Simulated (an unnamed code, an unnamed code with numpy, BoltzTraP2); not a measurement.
# Band extrema and thermoelectric coefficients of Ca2TeS (invented, CuAu-ordered zincblende type), part 3 of 3

Aim: where do the bands of Ca2TeS (invented, CuAu-ordered zincblende type) have their extrema, how heavy are electrons and holes, and what Seebeck coefficient follows?

unnamed code; DFT PBE, scalar-relativistic, plane waves, PAW.

So far, gap on the ground-state mesh (eV): step 2 (a first look on a coarse mesh) 3.03; step 3 (rough relaxation) 2.12; step 4 (relaxation) 2.20; step 5 (tighter thresholds) 2.20. The relaxed cell has a = 4.769, c = 6.560 Å (conventional setting).

**7. Effective masses**

Central differences along 13 directions give the curvature at each extremum. Two step lengths are used, which the caption names.

input.yaml

```yaml
crystal:
  lattice:
    - [4.7693155923, 0.0, 0.0]
    - [0.0, 4.7693155923, 0.0]
    - [0.0, 0.0, 6.5604298346]
  atoms:
    - { symbol: S, position: [0.0, 0.0, 0.0] }
    - { symbol: Te, position: [0.5, 0.5, 0.5] }
    - { symbol: Ca, position: [0.0, 0.5, 0.2130866902] }
    - { symbol: Ca, position: [0.5, 0.0, 0.7869133098] }
kpoints:
  mp_grid: { grid: [6, 6, 4] }
hamiltonian:
  xc: pbe
scf:
  occupations: { method: gaussian, width: 0.01 }
  n_extra_bands: 10
output:
  eigenvalues: true
  eigenstates:
    kpoints:
      - [0.0, 0.0, 0.0]
      - [0.006072481, 0.0, 0.0]
      - [0.0, 0.006072481, 0.0]
      - [0.0, 0.0, 0.008352999]
      - [0.004293893, 0.004293893, 0.0]
      - [0.004293893, -0.004293893, 0.0]
      - [0.004293893, 0.0, 0.005906462]
      - [0.004293893, 0.0, -0.005906462]
      [... 204 more points cut here ...]
checkpoint:
  read: start.run
  write: ck
  compress: false
  write_wavefunctions: false
  write_every: 100000
```

The run is started by

```console
$ dft run input.yaml --threads 2 --pin off --max-ram 5120MiB --backend cpu --events-out ev --progress --plain --runs-dir out
```

Numbers of over 12 decimals in the logs are rounded to 6 here.

Log:

```text
[...]
Crystal: 4 atoms, lattice volume = 149.226 Å³
Basis set: ecut = 420 eV, 2933 PW (Γ)
Bands: 31, of which v1, the nominal top of the filled ones, is band 21 counted from 1 (20 counted from 0)
Symmetry: 8 space group operations
[...]
k-points: 30 of 144 (time reversal used)
[...]
SCF iter   3: F=-11522.276693 eV  HF=-11522.276693 eV  |F-HF|=2.64e-9  |Δ(HF+E_count)|=   1.62e-9  Δρ=6.55e-7  dr2=5.76e-10  ethr=4.29e-12  ⟨swp⟩=1.0  Hψ=2130  notcnv=0
SCF 1 converged in 3 iterations: F = -11522.276693 eV  dr2 = 5.76e-10
[...]
SCF converged after 3 iterations
Free energy (F): -11522.276693 eV
[...]
Internal energy: -11522.276693 eV  (E = F + TS)
E sigma→0 (E₀):  -11522.276693 eV
Fermi energy:    4.536546 eV
[...]
--- Band table (eV; the first three rows and the last of 30) ---
  k-point 0: bands = [... 17 lower, 2.2333, 2.8050, 3.3204, 3.3204, 5.6371, 6.7635, 7.5115, 7.8567, ... 6 higher]
  k-point 1: bands = [... 17 lower, 2.2314, 2.4710, 3.3101, 3.3101, 6.1968, 7.0306, 7.8572, 7.9253, ... 6 higher]
  k-point 2: bands = [... 17 lower, 2.2294, 2.2294, 3.2998, 3.2998, 6.8652, 7.2177, 8.0182, 8.1760, ... 6 higher]
  k-point 29: bands = [... 17 lower, 2.4692, 2.4692, 2.6000, 2.8168, 6.2663, 6.7927, 7.4425, 7.4425, ... 6 higher]
```

Wall time 43 s (2 threads of Arm Neoverse V1, shared host); peak memory 0.69 GiB; 86 s of CPU time.

This step gave:

```yaml
gap: 2.201 eV
least_direct_gap_at_the_extrema: 2.317 eV
```

Principal masses from central differences at 0.008 and 0.03 1/Å; none where several bands meet, where no mass tensor could be fitted or where the gap at the point is too small for a parabola. Band extrema:

```tsv
band	point	k1	k2	k3	valleys in the zone	degeneracy	E - E_VBM (eV)	direct gap there (eV)	m1 (m_e)	m2 (m_e)	m3 (m_e)	DOS mass of one valley (m_e)	conductivity mass (m_e)	non-parabolicity (1/eV)
conduction	Γ	0	0	0	1	1	2.201	2.317	0.311	0.588	0.588	0.476	0.454	-
conduction	M	-0.5	-0.5	0	1	1	2.531	3.04	1.17	1.86	1.86	1.59	1.56	-
valence	X	0	-0.5	0	2	1	0	3.389	0.784	5.61	9.7	3.49	1.93	-
valence	M	-0.5	-0.5	0	1	1	-0.5098	3.04	2.03	2.03	3.09	2.33	2.29	-
```

Cartesian directions of the cell. Directional masses, by row:

```tsv
band	point	branch from the edge	offset from the edge (eV)	m along 100 (m_e)	m along 010 (m_e)	m along 001 (m_e)	m along 110 (m_e)	m along 101 (m_e)	m along 011 (m_e)	m along 111 (m_e)
conduction	Γ	1	0	0.588	0.588	0.311	0.588	0.407	0.407	0.454
conduction	M	1	0	1.86	1.86	1.18	1.87	1.44	1.44	1.56
valence	X	1	0	0.785	5.63	9.77	1.37	1.45	7.14	1.92
valence	M	1	0	2.01	2.01	3.03	2.02	2.46	2.46	2.3
valence	M	2	0.0736	-	-	1.13	-	5	5	5.3
valence	M	3	0.0736	2.1	2.1	1.13	7.43	1.48	1.48	2.6
```

The band alignment (eV, zero at the valence-band maximum):

```tsv
	energy (eV)
conduction Γ	2.20
conduction M	2.53
valence X	0.00
valence M	-0.51
valence M	-0.58
valence M	-0.58
```

The refined gap is 2.201 eV, within a few meV of the value on the ground-state mesh. Spin–orbit coupling is left out, and with these heavy atoms it can move the edges and change the masses.

**8. Transport from the interpolated bands**

The bands are interpolated by star functions and summed on a fine mesh. With rigid bands and one relaxation time τ, the Seebeck coefficient is free of τ and the conductivities scale with it.

This step: DFT PBE, scalar-relativistic, plane waves, PAW (unnamed code with numpy post-processing).

Numbers from this step:

```
hole density-of-states mass at 300 K     : 6.47 m_e, all valleys
electron density-of-states mass at 300 K : 0.495 m_e, all valleys; rough where light
gap used                                 : 2.201 eV
```

Rigid bands, constant relaxation time; rows that the mesh does not resolve are left out; y agrees with x. Transport, by row, the first 40 of 48 rows:

```tsv
T (K)	doping (cm^-3, + holes)	mu - E_VBM (eV)	S x (uV/K)	S z (uV/K)	sigma/tau x (1/(Ω m s))	sigma/tau z (1/(Ω m s))	kappa_e/tau x (W/(m K s))	kappa_e/tau z (W/(m K s))	S² sigma/tau x (W/(m K² s))	S² sigma/tau z (W/(m K² s))	R_H, B along z (cm³/C)	Lorenz number (1e-8 V²/K²)	conductivity mass (m_e)	minority/majority carriers	mean S with tau ~ 1/DOS (uV/K)
300	-1.00e21	2.629	-39.7	-40.3	2.04e19	5.11e19	1.50e14	3.81e14	3.21e10	8.30e10	-0.00548	2.47	0.92	2.80e-45	5.5
300	-3.00e20	2.474	-39.1	-44.6	8.80e18	2.11e19	6.55e13	1.56e14	1.35e10	4.19e10	-0.0207	2.47	0.656	3.70e-42	0.2
300	-1.00e20	2.344	-68.6	-74.3	3.63e18	7.84e18	2.43e13	5.35e13	1.71e10	4.33e10	-0.0627	2.25	0.56	1.70e-39	-38.2
300	-3.00e19	2.261	-132	-136.5	1.21e18	2.49e18	7.35e12	1.56e13	2.11e10	4.64e10	-0.209	2.06	0.516	1.40e-37	-91.7
300	-1.00e19	2.214	-210.5	-214.6	4.21e17	8.50e17	2.39e12	5.00e12	1.86e10	3.91e10	-0.627	1.92	0.5	2.60e-36	-164.2
300	-3.00e18	2.176	-307.9	-312	1.28e17	2.57e17	7.04e11	1.46e12	1.21e10	2.50e10	-2.09	1.87	0.494	3.80e-35	-258.4
300	-1.00e18	2.146	-400.6	-404.8	4.29e16	8.59e16	2.33e11	4.84e11	6.88e9	1.41e10	-6.27	1.85	0.492	3.60e-34	-350.1
300	-1.00e17	2.086	-598.2	-602.4	4.30e15	8.60e15	2.33e10	4.83e10	1.54e9	3.12e9	-62.7	1.84	0.492	3.80e-32	-547.1
300	1.00e17	0.2152	935.1	862.6	2.11e15	9.84e13	1.05e10	2.90e8	1.85e9	73300000	18.6	1.63	1.96	3.80e-32	892.6
300	1.00e18	0.1557	736.7	664.2	2.11e16	9.84e14	1.05e11	2.90e9	1.15e10	4.34e8	1.86	1.63	1.96	3.80e-34	694.2
300	3.00e18	0.1272	642.1	569.6	6.34e16	2.95e15	3.14e11	8.69e9	2.61e10	9.57e8	0.619	1.63	1.96	4.20e-35	599.7
300	1.00e19	0.096	538.4	465.9	2.11e17	9.79e15	1.05e12	2.90e10	6.12e10	2.13e9	0.186	1.64	1.96	3.80e-36	496.2
300	3.00e19	0.0671	444	371.5	6.34e17	2.90e16	3.14e12	8.67e10	1.25e11	4.01e9	0.0616	1.64	1.96	4.10e-37	402.4
300	1.00e20	0.0346	341.2	268.6	2.11e18	9.31e16	1.05e13	2.88e11	2.46e11	6.72e9	0.0183	1.64	1.96	3.50e-38	301.4
300	3.00e20	0.0021	249	176.5	6.33e18	2.51e17	3.18e13	8.50e11	3.92e11	7.82e9	0.00587	1.66	1.97	3.30e-39	214
300	1.00e21	-0.0428	152.6	84.2	2.09e19	5.99e17	1.09e14	2.66e12	4.87e11	4.25e9	0.00153	1.73	1.99	1.80e-40	129.8
600	-1.00e21	2.612	-73	-76.1	1.98e19	4.99e19	2.88e14	7.29e14	1.05e11	2.89e11	-0.00511	2.43	0.945	1.30e-22	14.5
600	-3.00e20	2.449	-88.6	-96.3	8.26e18	1.98e19	1.25e14	3.00e14	6.49e10	1.83e11	-0.0209	2.53	0.699	1.00e-20	-12.9
600	-1.00e20	2.322	-132.4	-141.9	3.35e18	7.45e18	4.40e13	1.02e14	5.87e10	1.50e11	-0.0636	2.24	0.597	3.60e-19	-76
600	-3.00e19	2.224	-213.6	-222.7	1.10e18	2.35e18	1.30e13	2.98e13	5.01e10	1.17e11	-0.212	2.05	0.558	8.00e-18	-157.9
600	-1.00e19	2.156	-301.1	-309.9	3.76e17	7.96e17	4.30e12	9.78e12	3.41e10	7.64e10	-0.636	1.98	0.546	9.00e-17	-244.3
600	-3.00e18	2.089	-402.2	-410.9	1.14e17	2.40e17	1.28e12	2.91e12	1.85e10	4.05e10	-2.12	1.95	0.542	1.10e-15	-344.9
600	-1.00e18	2.031	-496.1	-504.7	3.81e16	8.02e16	4.28e11	9.70e11	9.39e9	2.04e10	-6.36	1.94	0.54	1.00e-14	-438.6
600	-1.00e17	1.912	-694.2	-702.8	3.82e15	8.02e15	4.27e10	9.69e10	1.84e9	3.96e9	-63.6	1.94	0.54	1.00e-12	-636.6
600	1.00e17	0.4835	996.5	946.4	1.98e15	5.40e13	1.43e10	4.97e8	1.96e9	48300000	13.4	1.21	2.11	1.00e-12	986.1
600	1.00e18	0.3645	798.1	748	1.98e16	5.40e14	1.43e11	4.97e9	1.26e10	3.02e8	1.34	1.21	2.11	1.00e-14	787.7
600	3.00e18	0.3076	703.4	653.3	5.93e16	1.62e15	4.28e11	1.49e10	2.93e10	6.90e8	0.448	1.21	2.11	1.10e-15	693
600	1.00e19	0.2453	599.7	549.6	1.98e17	5.38e15	1.43e12	4.97e10	7.11e10	1.63e9	0.134	1.21	2.11	1.00e-16	589.4
600	3.00e19	0.1881	505	455.2	5.92e17	1.61e16	4.28e12	1.49e11	1.51e11	3.33e9	0.0446	1.21	2.11	1.10e-17	494.9
600	1.00e20	0.1248	401.3	352.3	1.97e18	5.26e16	1.43e13	4.99e11	3.18e11	6.53e9	0.0133	1.21	2.12	9.80e-19	392
600	3.00e20	0.0647	306.7	260.1	5.89e18	1.50e17	4.30e13	1.51e12	5.54e11	1.02e10	0.0043	1.22	2.13	1.00e-19	299.4
600	1.00e21	-0.009	202.8	166.4	1.93e19	4.29e17	1.44e14	5.21e12	7.94e11	1.19e10	0.00117	1.25	2.17	7.40e-21	202.2
900	-1.00e21	2.586	-101.6	-105.8	1.89e19	4.78e19	3.91e14	9.74e14	1.95e11	5.36e11	-0.00471	2.28	0.987	6.50e-15	1.6
900	-3.00e20	2.411	-137.7	-146.6	7.53e18	1.81e19	1.66e14	3.99e14	1.43e11	3.89e11	-0.0208	2.45	0.765	2.10e-13	-40.9
900	-1.00e20	2.279	-194.1	-205.3	2.95e18	6.76e18	6.08e13	1.44e14	1.11e11	2.85e11	-0.0647	2.33	0.668	3.40e-12	-113
900	-3.00e19	2.162	-281.2	-292.8	9.52e17	2.13e18	1.86e13	4.38e13	7.53e10	1.82e11	-0.217	2.23	0.629	5.10e-11	-205.2
900	-1.00e19	2.07	-370.7	-382.4	3.25e17	7.20e17	6.20e12	1.46e13	4.46e10	1.05e11	-0.651	2.19	0.617	5.00e-10	-295.9
900	-3.00e18	1.974	-472.6	-484.3	9.83e16	2.17e17	1.86e12	4.39e12	2.20e10	5.09e10	-2.17	2.18	0.613	5.80e-9	-398.1
900	-1.00e18	1.888	-566.8	-578.5	3.28e16	7.24e16	6.20e11	1.46e12	1.05e10	2.42e10	-6.52	2.17	0.612	5.30e-8	-492.4
900	-1.00e17	1.709	-765	-776.6	3.29e15	7.25e15	6.21e10	1.46e11	1.92e9	4.37e9	-65.2	2.17	0.612	5.30e-6	-690.6
```

Mean of the diagonal. Seebeck coefficient against p-type doping:

```tsv
p-type doping (cm^-3)	300 K (μV/K)	600 K (μV/K)	900 K (μV/K)
1.0e17	911	980	1023
1.0e18	713	781	826
3.0e18	618	687	731
1.0e19	514	583	627
3.0e19	420	488	533
1.0e20	317	385	429
3.0e20	225	291	336
1.0e21	130	191	235
```

The density of states has structure finer than the step of the table below, so its rows give means over 0.1 eV, whole bins alone (the curve runs from -1.5 to 3.7 eV). Peaks (eV: height): -1.20: 17.8, -0.60: 18.8, -0.12: 6.76.

Density of states against energy, zero at the valence-band maximum; means over each step:

```tsv
energy (eV)	density of states (states/eV/cell)
-1.4	4.43
-1.3	7.85
-1.2	9.07
-1.1	1.96
-1.0	2.02
-0.9	3.29
-0.8	6.09
-0.7	11.1
-0.6	14.6
-0.5	5.72
-0.4	3.80
-0.3	3.68
-0.2	4.48
-0.1	5.47
0.0	1.33
0.1	0
0.2	0
0.3	0
0.4	0
0.5	0
0.6	0
0.7	0
0.8	0
0.9	0
1.0	0
1.1	0
1.2	0
1.3	0
1.4	0
1.5	0
1.6	0
1.7	0
1.8	0
1.9	0
2.0	0
2.1	0
2.2	0.0261
2.3	0.124
2.4	0.213
2.5	0.357
2.6	0.956
2.7	1.62
2.8	2.04
2.9	2.02
3.0	1.89
3.1	1.98
3.2	2.12
3.3	2.25
3.4	2.44
3.5	2.37
3.6	2.30
```

Settings: bands on 12×12×10 points, 1096 star functions (5 a point), sums on 72×72×55; no shift of the gap.

The thermal density-of-states mass of electrons, 0.49 mₑ, agrees with 0.48 mₑ from the curvature and the valley count.

**9. BoltzTraP2**

A public code on the same bands checks the own sums.

This step: DFT PBE, scalar-relativistic, plane waves, PAW; rigid bands, constant relaxation time (BoltzTraP2 26.3.1).

The run is started by

```console
$ btp2 -vv -n 2 interpolate -m 5 -e -0.11 -E 0.11 boltztrap.boltztrap
$ btp2 -vv -n 2 integrate interpolation.bt2 300:801:250
```

Log:

```text
[... loader messages cut ...]
INFO    │ successfully loaded a VASP calculation
INFO    │ Fermi energy: 0.166715
INFO    │ Number of independent second-order linear response tensors: 2
INFO    │ Nvalence (before BANDANA) = 42.0
INFO    │ BANDANA output
INFO    │ 15 0.051300 0.070923 True
INFO    │ 16 0.054529 0.082073 True
INFO    │ 17 0.075045 0.098026 True
INFO    │ 18 0.081930 0.105104 True
INFO    │ 19 0.095451 0.122024 True
INFO    │ 20 0.103516 0.126269 True
INFO    │ 21 0.207160 0.273387 True
INFO    │ 22 0.238722 0.281273 True
INFO    │ 23 0.273505 0.294664 True
INFO    │ 24 0.273505 0.300464 True
INFO    │ Nvalence (after BANDANA chops off low and high lying bands) = 12.0
INFO    │ there are 168 irreducible k points in the input
INFO    │ 840 irreducible k points have been requested
INFO    │ 16 unique rotations
INFO    │ 13440 total k points in the sphere
INFO    │ 1035 irreducible k points have been generated
INFO    │ the interpolation took 0.114 s
INFO    │ about to save the results to <dir>
INFO    │ saving the results took 0.0567 s
INFO    │ successfully loaded a BT2 calculation
INFO    │ Fermi energy: 0.166715
INFO    │ sucessfully loaded interpolation.bt2
INFO    │ rebuilding the bands took 0.234 s
INFO    │ computing the DOS took 0.123 s
INFO    │ smoothing the DOS took 0.000715 s
INFO    │ Temperatures: [300. 550. 800.]
INFO    │ Fermi level from DFT: 0.166715
INFO    │ Refined Fermi level: 0.166645
INFO    │ Intrinsic chemical potential for each T: [0.16664505 0.16664505 0.16664505]
INFO    │ Chemical potentials: [0.07485306 0.07532744 0.07580181 0.07627619 0.07675057 0.07722495
INFO    │  ...
INFO    │ computing the FD moments took 0.127 s
INFO    │ trace output file: interpolation.trace
INFO    │ conductivity/seebeck output file: interpolation.condtens
INFO    │ Hall coefficient output file: interpolation.halltens
INFO    │ JSON output file: interpolation.btj
```

Run time: 4.2 s. Hardware: 2 threads; peak memory 0.69 GiB; 4.5 s of CPU time.

Resolved: 1.6 or more steps of the interpolation mesh to the thermal or Fermi wavevector, and some 400 points in the thermal shell; interpolated between the rows of .condtens and .halltens to the stated doping; y agrees with x. Transport, by row:

```tsv
T (K)	doping (cm^-3, + holes)	mu - E_VBM (eV)	S x (uV/K)	S z (uV/K)	sigma/tau x (1/(Ω m s))	sigma/tau z (1/(Ω m s))	kappa_e/tau x (W/(m K s))	kappa_e/tau z (W/(m K s))	R_H xyz, B along z (cm³/C)	resolved by the mesh
300	-1.00e21	2.629	-37.9	-46	2.02e19	5.02e19	1.53e14	3.83e14	-0.00554	yes
300	-3.00e20	2.475	-42.1	-52.8	8.69e18	2.05e19	6.68e13	1.62e14	-0.0209	no
300	-1.00e20	2.344	-70.2	-77.5	3.65e18	7.76e18	2.40e13	5.47e13	-0.0622	no
300	-3.00e19	2.261	-131.3	-138.9	1.20e18	2.47e18	7.37e12	1.54e13	-0.211	no
300	-1.00e19	2.214	-210	-211	4.15e17	8.43e17	2.38e12	5.25e12	-0.636	no
300	-1.00e18	2.146	-397.4	-399.8	4.28e16	8.70e16	2.40e11	4.95e11	-6.3	no
300	1.00e18	0.1558	735.4	663.9	2.11e16	9.82e14	1.06e11	2.91e9	1.86	yes
300	1.00e19	0.0961	537.2	465.6	2.11e17	9.76e15	1.07e12	2.92e10	0.185	yes
300	3.00e19	0.0673	442.9	371.3	6.32e17	2.90e16	3.20e12	8.76e10	0.0616	yes
300	1.00e20	0.0347	340.4	268.5	2.11e18	9.29e16	1.07e13	2.90e11	0.0183	yes
300	3.00e20	0.002	248.8	176.6	6.31e18	2.50e17	3.21e13	8.52e11	0.00587	yes
300	1.00e21	-0.0429	152.8	84	2.09e19	5.99e17	1.09e14	2.67e12	0.00154	yes
550	-1.00e21	2.615	-66.8	-70.7	1.99e19	5.01e19	2.68e14	6.81e14	-0.00518	yes
550	-3.00e20	2.455	-80.9	-88.8	8.37e18	2.00e19	1.17e14	2.79e14	-0.0209	yes
550	-1.00e20	2.328	-122.2	-131.1	3.41e18	7.55e18	4.07e13	9.41e13	-0.0634	no
550	-3.00e19	2.232	-201.8	-210.2	1.11e18	2.37e18	1.21e13	2.74e13	-0.212	yes
550	-1.00e19	2.167	-288.3	-295.9	3.82e17	8.05e17	3.99e12	9.03e12	-0.638	yes
550	-1.00e18	2.052	-482.6	-489.8	3.87e16	8.12e16	3.97e11	8.96e11	-6.38	yes
550	1.00e18	0.3283	791.8	734.3	2.00e16	5.77e14	1.40e11	4.16e9	1.4	yes
550	1.00e19	0.2191	593.4	536.5	2.00e17	5.76e15	1.40e12	4.29e10	0.14	yes
550	3.00e19	0.1667	498.8	442.1	6.00e17	1.72e16	4.19e12	1.30e11	0.0465	yes
550	1.00e20	0.1084	395.2	339.2	2.00e18	5.62e16	1.40e13	4.36e11	0.0138	yes
550	3.00e20	0.053	300.7	247	5.97e18	1.59e17	4.20e13	1.32e12	0.00447	yes
550	1.00e21	-0.0157	197.6	152.9	1.96e19	4.46e17	1.41e14	4.52e12	0.0012	yes
800	-1.00e21	2.595	-92	-96.2	1.92e19	4.86e19	3.61e14	9.07e14	-0.00485	yes
800	-3.00e20	2.425	-122.2	-130.8	7.79e18	1.87e19	1.55e14	3.73e14	-0.0208	yes
800	-1.00e20	2.296	-174.4	-185.1	3.09e18	7.02e18	5.61e13	1.33e14	-0.0644	yes
800	-3.00e19	2.186	-259.6	-270.5	1.00e18	2.21e18	1.69e13	3.98e13	-0.216	yes
800	-1.00e19	2.101	-348.5	-359.2	3.42e17	7.48e17	5.64e12	1.32e13	-0.648	yes
800	-1.00e18	1.938	-544.2	-554.8	3.46e16	7.53e16	5.63e11	1.32e12	-6.49	yes
800	1.00e18	0.5123	815.3	802.6	1.86e16	4.55e14	1.50e11	8.87e9	1.19	yes
800	1.00e19	0.3534	616.9	605.4	1.86e17	4.55e15	1.50e12	9.22e10	0.119	yes
800	3.00e19	0.2774	522.1	511.1	5.58e17	1.36e16	4.52e12	2.78e11	0.0397	yes
800	1.00e20	0.1933	418.3	408.5	1.86e18	4.49e16	1.51e13	9.30e11	0.0118	yes
800	3.00e20	0.1144	323.3	317.2	5.54e18	1.31e17	4.53e13	2.82e12	0.00386	yes
800	1.00e21	0.0202	218.2	226.1	1.81e19	4.00e17	1.52e14	9.73e12	0.00107	yes
```

Where its mesh resolves the carriers it lies within 1 µV/K of the own sums, in the mean over directions.

**10. Transport again, with the gap or the interpolation changed**

Another number of star functions tests whether the interpolation has settled.

This step: DFT PBE, scalar-relativistic, plane waves, PAW (unnamed code with numpy post-processing).

Numbers from this step:

| Item | Value |
| --- | --- |
| hole density-of-states mass at 300 K | 6.46 m_e, all valleys |
| electron density-of-states mass at 300 K | 0.496 m_e, all valleys; rough where light |

Mean of the diagonal. Seebeck coefficient against n-type doping:

```tsv
n-type doping (cm^-3)	300 K (μV/K)	600 K (μV/K)	900 K (μV/K)
1.0e17	-600	-697	-769
1.0e18	-402	-499	-570
3.0e18	-309	-405	-476
1.0e19	-212	-304	-374
3.0e19	-	-216	-285
1.0e20	-70.3	-135	-198
3.0e20	-40.4	-91.4	-141
1.0e21	-40.2	-74	-103
```

Mean of the diagonal. Table of Seebeck coefficient by p-type doping:

```tsv
p-type doping (cm^-3)	300 K (μV/K)	600 K (μV/K)	900 K (μV/K)
1.0e17	911	980	1024
1.0e18	713	782	826
3.0e18	618	687	731
1.0e19	514	583	628
3.0e19	420	489	533
1.0e20	317	385	430
3.0e20	225	291	336
1.0e21	130	191	236
```

Settings: bands on 12×12×10 points, 248 star functions (1 a point), sums on 42×42×33; no shift of the gap.

For p-type 1e18 cm⁻³ at 900 K the Seebeck coefficient goes from 826 to 826 µV/K.

**11. Results**

```json
{
  "gap": "2.201 eV, indirect",
  "valence-band maximum": "X",
  "conduction-band minimum": "Γ",
  "electron masses (mₑ)": "0.311, 0.588, 0.588",
  "hole masses (mₑ)": "0.784, 5.61, 9.7",
  "hole valleys": "2",
  "Seebeck coefficient at 300 K, n-type 1e19 cm⁻³ (x, y, z)": "-210, -210, -215 µV/K",
  "Seebeck coefficient at 300 K, p-type 1e19 cm⁻³ (x, y, z)": "538, 538, 466 µV/K"
}
```

What this shows: Ca2TeS (invented, CuAu-ordered zincblende type) has an indirect gap of 2.20 eV at this level, from X to Γ, with conductivity masses of 0.45 mₑ (from the curvature) for electrons and 1.9 mₑ for holes. The conduction valley is anisotropic: its heaviest mass is 1.9 times its lightest. At 1e20 cm⁻³ and 300 K the power factor over τ is larger for holes, by a factor of 6.4; equal relaxation times are assumed, which favours heavy bands. BoltzTraP2 and the finer own interpolation differ by 1 µV/K in the median over 7 shared points, 1 at most. Between 1e17 and 1e18 cm⁻³ the Seebeck coefficient of holes falls by 198 µV/K, the (k/e) ln 10 = 198 µV/K a decade of a non-degenerate gas. Semilocal functionals usually give gaps that are too small, and light masses that are too light along with them. Spin–orbit coupling is left out, which can shift and split bands of the heavier elements. The structure was built on a prototype and is not known to exist; its stability against other structures was not tested.

[Launcher and loader lines and one remark on files are left out of these logs.]

[Logs are printed without paths, hosts, clocks, repeated set-up lines and the standing remarks that a program may print on its own settings, such as how far it seeks lower states.]

[Hosts, paths, dates, database ids (printed as entryN), source tags and the programs' standing remarks are cut or masked in the printed files.]
